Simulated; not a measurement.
# Simulated STM of Ag(111)-(2x2)-Tl surface alloy, part 3 of 3

What would an STM show on Ag(111)-(2x2)-Tl surface alloy at several biases?

Plane-wave DFT, PBE, built-in PAW (the session's first sound run).

So far, work function, upper face (eV): step 2 (relaxing the slab) 4.04; step 3 (images and spectra) 4.04.

## 4. Varying the input

Level of this step: plane-wave DFT, PBE, built-in PAW; Tersoff-Hamann images.

A run with a changed input: it repeats the earlier run that gave the images with kpoints.mp_grid.grid from [12, 12, 1] to [3, 3, 1]; its output block differs too.

File input.yaml:

```yaml
crystal:
  lattice:
    - [5.7841334701, 0.0, 0.0]
    - [2.8920667351, 5.009206524, 0.0]
    - [0.0, 0.0, 24.384087803]
  atoms:
    - { symbol: Ag, position: [0.0, 0.0, 0.3485879836] }
    - { symbol: Ag, position: [0.0, 0.5, 0.3485879836] }
    - { symbol: Ag, position: [0.5, 0.0, 0.3485879836] }
    - { symbol: Ag, position: [0.5, 0.5, 0.3485879836] }
    - { symbol: Ag, position: [0.1666666667, 0.1666666667, 0.4454282928] }
    - { symbol: Ag, position: [0.1666666667, 0.6666666667, 0.4454282928] }
    - { symbol: Ag, position: [0.6666666667, 0.1666666667, 0.4454282928] }
    - { symbol: Ag, position: [0.6666666667, 0.6666666667, 0.4454282928] }
    - { symbol: Ag, position: [0.334513601, 0.334513601, 0.5438896128] }
    - { symbol: Ag, position: [0.334513601, 0.830972798, 0.5438896128] }
    - { symbol: Ag, position: [0.830972798, 0.334513601, 0.5438896128] }
    - { symbol: Ag, position: [0.8333333333, 0.8333333333, 0.5438181815] }
    - { symbol: Ag, position: [1.2878e-06, 1.2878e-06, 0.6415798152] }
    - { symbol: Ag, position: [1.2878e-06, 0.4999974244, 0.6415798152] }
    - { symbol: Ag, position: [0.4999974244, 1.2878e-06, 0.6415798152] }
    - { symbol: Tl, position: [0.5, 0.5, 0.6746627902] }
kpoints:
  mp_grid: { grid: [3, 3, 1] }
hamiltonian:
  xc: pbe
scf:
  occupations: { method: fermi_dirac, width: 0.05 }
  convergence: { dr2_threshold: 1.0e-09 }
  n_extra_bands: 31
efield:
  axis: 3
  dipole_correction: true
  ramp_position: 0.97
  ramp_width: 0.06
output:
  band_densities: [{ e_range: [-1.0, 0] }, { e_range: [0, 1.0] }]
  write_potential: true
  write_density: true
  volumetric_format: npy
```

Started as:

```
> dft run input.yaml --threads 4 --pin off --max-ram 12288MiB --backend cpu --events-out ev --progress --plain --runs-dir out
```

Numbers of over 12 decimals in the logs are rounded to 6 here.

The program printed:

```text
[...]
Crystal: 16 atoms, lattice volume = 706.503 Å³
Basis set: ecut = 420 eV, 13821 PW (Γ)
Bands: 180, of which v1, the nominal top of the filled ones, is band 149 counted from 1 (148 counted from 0)
Symmetry: 6 space group operations
[...]
k-points: 3 of 9 (time reversal used)
[...]
SCF iter   1: F=—  HF=-125299.519463 eV  |F-HF|=—  |Δ(HF+E_count)|=         —  Δρ=2.50e-3  dr2=1.28e0  ethr=1.77e-3  p=0.076 e·Å  D=1.95e-2 V/Å  ΔV_dip=-0.47 eV  dr2_dipole=5.36e-1  V_vac-E_F(+/−)=3.88/4.36 eV  ⟨swp⟩=6.7  Hψ=2122  notcnv=0  defer=32
[...]
SCF iter  12: F=-125299.488839 eV  HF=-125299.488839 eV  |F-HF|=1.46e-10  |Δ(HF+E_count)|=  1.16e-10  Δρ=1.91e-7  dr2=3.04e-10  ethr=1.00e-12  p=0.074 e·Å  D=1.89e-2 V/Å  ΔV_dip=-0.46 eV  dr2_dipole=9.79e-12  V_vac-E_F(+/−)=3.97/4.43 eV  ⟨swp⟩=2.0  Hψ=997  notcnv=0
SCF 1 converged in 12 iterations: F = -125299.488839 eV  dr2 = 3.04e-10
[...]
SCF converged after 12 iterations
Free energy (F): -125299.488839 eV
[...]
Internal energy: -125299.422648 eV  (E = F + TS)
E sigma→0 (E₀):  -125299.455743 eV
Entropy (-TS):   -0.066191 eV (-4.137 meV/atom)
Fermi energy:    4.225831 eV
Dipole field:    D = 0.018874 V/Å  (p = 0.073693 e·Å, saw-weighted, corrected)
Work function:   Φ+ = 3.9721 eV   Φ− = 4.4323 eV
[...]
--- Band table (eV) ---
  k-point 0: bands = [... 145 lower, 4.0602, 4.0602, 4.3103, 4.6860, 4.6860, 5.0479, 5.3135, 5.3135, ... 27 higher]
  k-point 1: bands = [... 145 lower, 2.8197, 3.5248, 3.8457, 3.8694, 4.2889, 4.3367, 5.0990, 5.4983, ... 27 higher]
  k-point 2: bands = [... 145 lower, 1.5818, 2.4741, 3.0351, 3.0768, 4.4959, 5.0720, 5.1073, 6.4199, ... 27 higher]
--- Band densities, each state counted as filled ---
  window                                       electrons  max residual (eV)  cut levels
  e_range: [-1, 0]                              4.666667             1.0e-6           0
  e_range: [0, 1]                               6.222222             1.1e-4           0
```

Elapsed: 15 s, on 4 threads of Intel Xeon Platinum 8375C at 2.90GHz (Ice Lake), shared host; peak memory 1.9 GiB.

```csv
quantity,this run,earlier run,difference
"work function, upper face (eV)",3.972,4.036,-0.063
"work function, lower face (eV)",4.432,4.445,-0.013
dipole along the normal (e·Å),0.07369,0.06564,0.0081
decay constant at -1 V (Å⁻¹),1.133,1.151,-0.018
"corrugation at -1 V, setpoint from 3.5 Å (Å)",0.1418,0.3576,-0.22
decay constant at +1 V (Å⁻¹),1.011,1.038,-0.027
"corrugation at +1 V, setpoint from 3.5 Å (Å)",0.8896,0.6150,0.27
```

What moves beyond 0.01 in its unit (for the dipole 0.5 % and 5e-5 e·Å, for corrugations under 0.1 Å a tenth of their size): corrugation at +1 V, setpoint from 3.5 Å (+0.275 Å), dipole along the normal (+0.00806 e·Å), corrugation at -1 V, setpoint from 3.5 Å (-0.216 Å), work function, upper face (-0.0635 eV) and decay constant at +1 V (-0.0274 Å⁻¹), among others.

The change shows in the results, which are not taken further.

## 5. Varying the input: basis.ecutrho_ratio = 12

Another changed input: it repeats the earlier run that gave the images with basis.ecutrho_ratio to 12; its output block differs too.

input.yaml, as its differences from that of step 4:

```diff
@@ -23,3 +23,3 @@
 kpoints:
-  mp_grid: { grid: [3, 3, 1] }
+  mp_grid: { grid: [12, 12, 1] }
 hamiltonian:
@@ -40 +40,3 @@
   volumetric_format: npy
+basis:
+  ecutrho_ratio: 12
```

The program printed:

```text
[...]
Crystal: 16 atoms, lattice volume = 706.503 Å³
Basis set: ecut = 420 eV, 13821 PW (Γ)
Bands: 180, of which v1, the nominal top of the filled ones, is band 149 counted from 1 (148 counted from 0)
Symmetry: 6 space group operations
[...]
k-points: 19 of 144 (time reversal used)
[...]
SCF iter   1: F=—  HF=-125299.984497 eV  |F-HF|=—  |Δ(HF+E_count)|=         —  Δρ=9.67e-4  dr2=7.00e-2  ethr=1.77e-3  p=0.076 e·Å  D=1.95e-2 V/Å  ΔV_dip=-0.47 eV  dr2_dipole=3.92e-2  V_vac-E_F(+/−)=3.91/4.39 eV  ⟨swp⟩=6.4  Hψ=13355  notcnv=0  defer=264
[...]
SCF iter  10: F=-125300.001790 eV  HF=-125300.001790 eV  |F-HF|=9.17e-10  |Δ(HF+E_count)|=   1.40e-9  Δρ=2.04e-7  dr2=3.82e-10  ethr=1.00e-12  p=0.066 e·Å  D=1.68e-2 V/Å  ΔV_dip=-0.41 eV  dr2_dipole=1.64e-11  V_vac-E_F(+/−)=4.04/4.45 eV  ⟨swp⟩=15.8  Hψ=14500  notcnv=0
SCF 1 converged in 10 iterations: F = -125300.001790 eV  dr2 = 3.82e-10
[...]
SCF converged after 10 iterations
Free energy (F): -125300.001790 eV
[...]
Internal energy: -125299.961612 eV  (E = F + TS)
E sigma→0 (E₀):  -125299.981701 eV
Entropy (-TS):   -0.040178 eV (-2.511 meV/atom)
Fermi energy:    4.205086 eV
Dipole field:    D = 0.016813 V/Å  (p = 0.065645 e·Å, saw-weighted, corrected)
Work function:   Φ+ = 4.0355 eV   Φ− = 4.4455 eV
[...]
--- Band table (eV; the first three rows and the last of 19) ---
  k-point 0: bands = [... 145 lower, 4.0091, 4.0091, 4.2774, 4.6672, 4.6672, 5.0200, 5.2632, 5.2720, ... 27 higher]
  k-point 1: bands = [... 145 lower, 3.8903, 3.9804, 4.1271, 4.2627, 4.5777, 4.7448, 5.1966, 5.2976, ... 27 higher]
  k-point 2: bands = [... 145 lower, 3.3177, 3.8865, 3.9160, 4.2443, 4.4429, 4.4709, 4.8022, 5.3994, ... 27 higher]
  k-point 18: bands = [... 145 lower, 1.5829, 2.4604, 3.0149, 3.0552, 4.4879, 5.0566, 5.0896, 6.4230, ... 27 higher]
--- Band densities, each state counted as filled ---
  window                                       electrons  max residual (eV)  cut levels
  e_range: [-1, 0]                              4.416667             2.5e-6           0
  e_range: [0, 1]                               5.180556             1.5e-4           0
```

Wall time 79 s (4 threads); peak memory 4.9 GiB.

Numbers from this step:

```yaml
energy_at_zero_smearing: -125299.9817 eV
decay_constant_at_minus_1_v: 1.150 Å⁻¹
step_between_the_vacuum_levels: -0.4100 eV
```

Tip height over the top atom over a1 and a2. Constant current at the density 4.707e-05 e/Å^3, sample bias -1 V.

Ten even steps from '0' (3.36 Å) to '9' (3.72 Å):
```
111111111111111000000001
111222222222111000000000
112223333332221100000000
112234444444322110000000
112344555555443211000000
112345566666554321100000
112345667777665432110000
112345677888776543211000
112345678899887654321100
112345678999998765432111
112245678999999876542211
111234567899999876543211
111224567899999987654221
111123456789999987654321
100112345678899887654321
100011234567788877654321
100001123456677776654321
100000112345566666554321
100000011234455555544321
100000001122344444443221
100000000112223333332221
100000000011122222222211
110000000011111111111111
111111111111111111111111
```
Columns: a1 from 0 to 0.958; rows upwards: a2 from 0 to 0.958.

Tip height over the top atom over a1 and a2. Constant current at the density 9.493e-05 e/Å^3, sample bias +1 V.

Ten even steps from '0' (3.21 Å) to '9' (3.83 Å):
```
111222222221111110000111
112223333322211100000001
122333444433322110000001
122344555554432210000000
123345566665543321000000
123455667776655432100000
123456677887766543210000
123456778888877654321101
123456788999988765432111
122356788999998876532211
112345678999999876543211
112345678999999987654321
111234567899999987654321
111223567889999988765322
111123456788999988765432
110112345677888887765432
110011234566778877665432
110001123455667776655432
110000112334556666554332
110000011223445555544322
110000001122333444433322
110000000111222333332221
111111111111112222222211
111111111111111111111111
```
Columns: a1 from 0 to 0.958; rows upwards: a2 from 0 to 0.958.

| quantity | this run | earlier run | difference |
| --- | --- | --- | --- |
| work function, upper face (eV) | 4.036 | 4.036 | -4.4e-5 |
| work function, lower face (eV) | 4.445 | 4.445 | -2.5e-6 |
| dipole along the normal (e·Å) | 0.06564 | 0.06564 | 6.8e-6 |
| decay constant at -1 V (Å⁻¹) | 1.150 | 1.151 | -3.4e-4 |
| corrugation at -1 V, setpoint from 3.5 Å (Å) | 0.3586 | 0.3576 | 0.0010 |
| decay constant at +1 V (Å⁻¹) | 1.038 | 1.038 | -4.0e-4 |
| corrugation at +1 V, setpoint from 3.5 Å (Å) | 0.6145 | 0.6150 | -4.4e-4 |

Nothing in the table moves by 0.01 in its unit (for the dipole 0.5 % and 5e-5 e·Å).

## 6. What came out

```
work function                                                         : 4.04 eV
filled states, sample bias -0.3 V, setpoint the mean density at 3.5 Å : corrugation 0.42 Å, highest over Tl
filled states, sample bias -1 V, setpoint the mean density at 3.5 Å   : corrugation 0.36 Å, highest over Tl
filled states, sample bias -2 V, setpoint the mean density at 3.5 Å   : corrugation 0.37 Å, highest over Tl
empty states, sample bias +0.3 V, setpoint the mean density at 3.5 Å  : corrugation 0.62 Å, highest over Tl
empty states, sample bias +1 V, setpoint the mean density at 3.5 Å    : corrugation 0.61 Å, highest over Tl
empty states, sample bias +2 V, setpoint the mean density at 3.5 Å    : corrugation 0.68 Å, highest over Tl
```

The bright spots lie over Tl in the filled states and over Tl in the empty states, with corrugations from 0.36 to 0.68 Å. Between 3 and 5 Å the density falls as exp(−2κz) with κ from 0.96 to 1.17 Å⁻¹, so the current drops by a factor of 6.8 to 10 per ångström. The Tersoff-Hamann model takes an s-wave tip and leaves out forces between tip and sample. The in-plane cell was held at the value typed in, not relaxed. Spin-orbit coupling is left out, which matters for the bands of elements this heavy.

[Logs are printed without paths, hosts, clocks, repeated set-up lines and the standing remarks that a program may print on its own settings, such as how far it seeks lower states.]

[Hosts, paths, dates, database ids (printed as entryN), source tags and the programs' standing remarks are cut or masked in the printed files.]
